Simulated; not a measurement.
# Settings and their price: 2H-MoS2 hexagonal flake, bare edges (36 atoms)

The cell holds 36 atoms: 12 Mo and 24 S. Its edges and angles: a = 19.480 Å, b = 19.122 Å, c = 13.130 Å, α = 90.0°, β = 90.0°, γ = 90.0°. It derives from MoS2 (2H-MoS2). 2H-MoS2 (a = 3.16 Å), rectangular cell with x along the zigzag direction; hexagon of inner radius 6 Å, 10 Å of vacuum; not relaxed, displaced by a Gaussian of 0.02 Å. Vacuum lies along a, b and c.

Geometry: as built.

Reference run: Kohn-Sham DFT, PBE, PAW (set soft_2), plane waves, cutoff 420 eV, Γ point, fermi-dirac smearing of 0.05 eV.

| Quantity | Value |
| --- | --- |
| r.m.s. force component | 0.7698 eV/Å |
| SCF cycles | 11 |
| time | 8.4 s on 8 threads of AMD EPYC 9R45, shared host |

Variants, in no order:
A. dispersion D4
B. cutoff 300 eV
C. cutoff 600 eV

Q: Order the variants from the smallest to the largest r.m.s. change of the forces.

C, B, A.

```tsv
variant	Δ force, r.m.s. (meV/Å)	share of r.m.s. force (%)
C. cutoff 600 eV	0.364	0.0473
B. cutoff 300 eV	11.2	1.46
A. dispersion D4	63.1	8.19
```

The main run has no spin polarisation, so moments on Mo can't form in it, and no Hubbard term.

[Logs are printed without paths, hosts, clocks, repeated set-up lines and the standing remarks that a program may print on its own settings, such as how far it seeks lower states.]

[Hosts, paths, dates, database ids (printed as entryN), source tags and the programs' standing remarks are cut or masked in the printed files.]
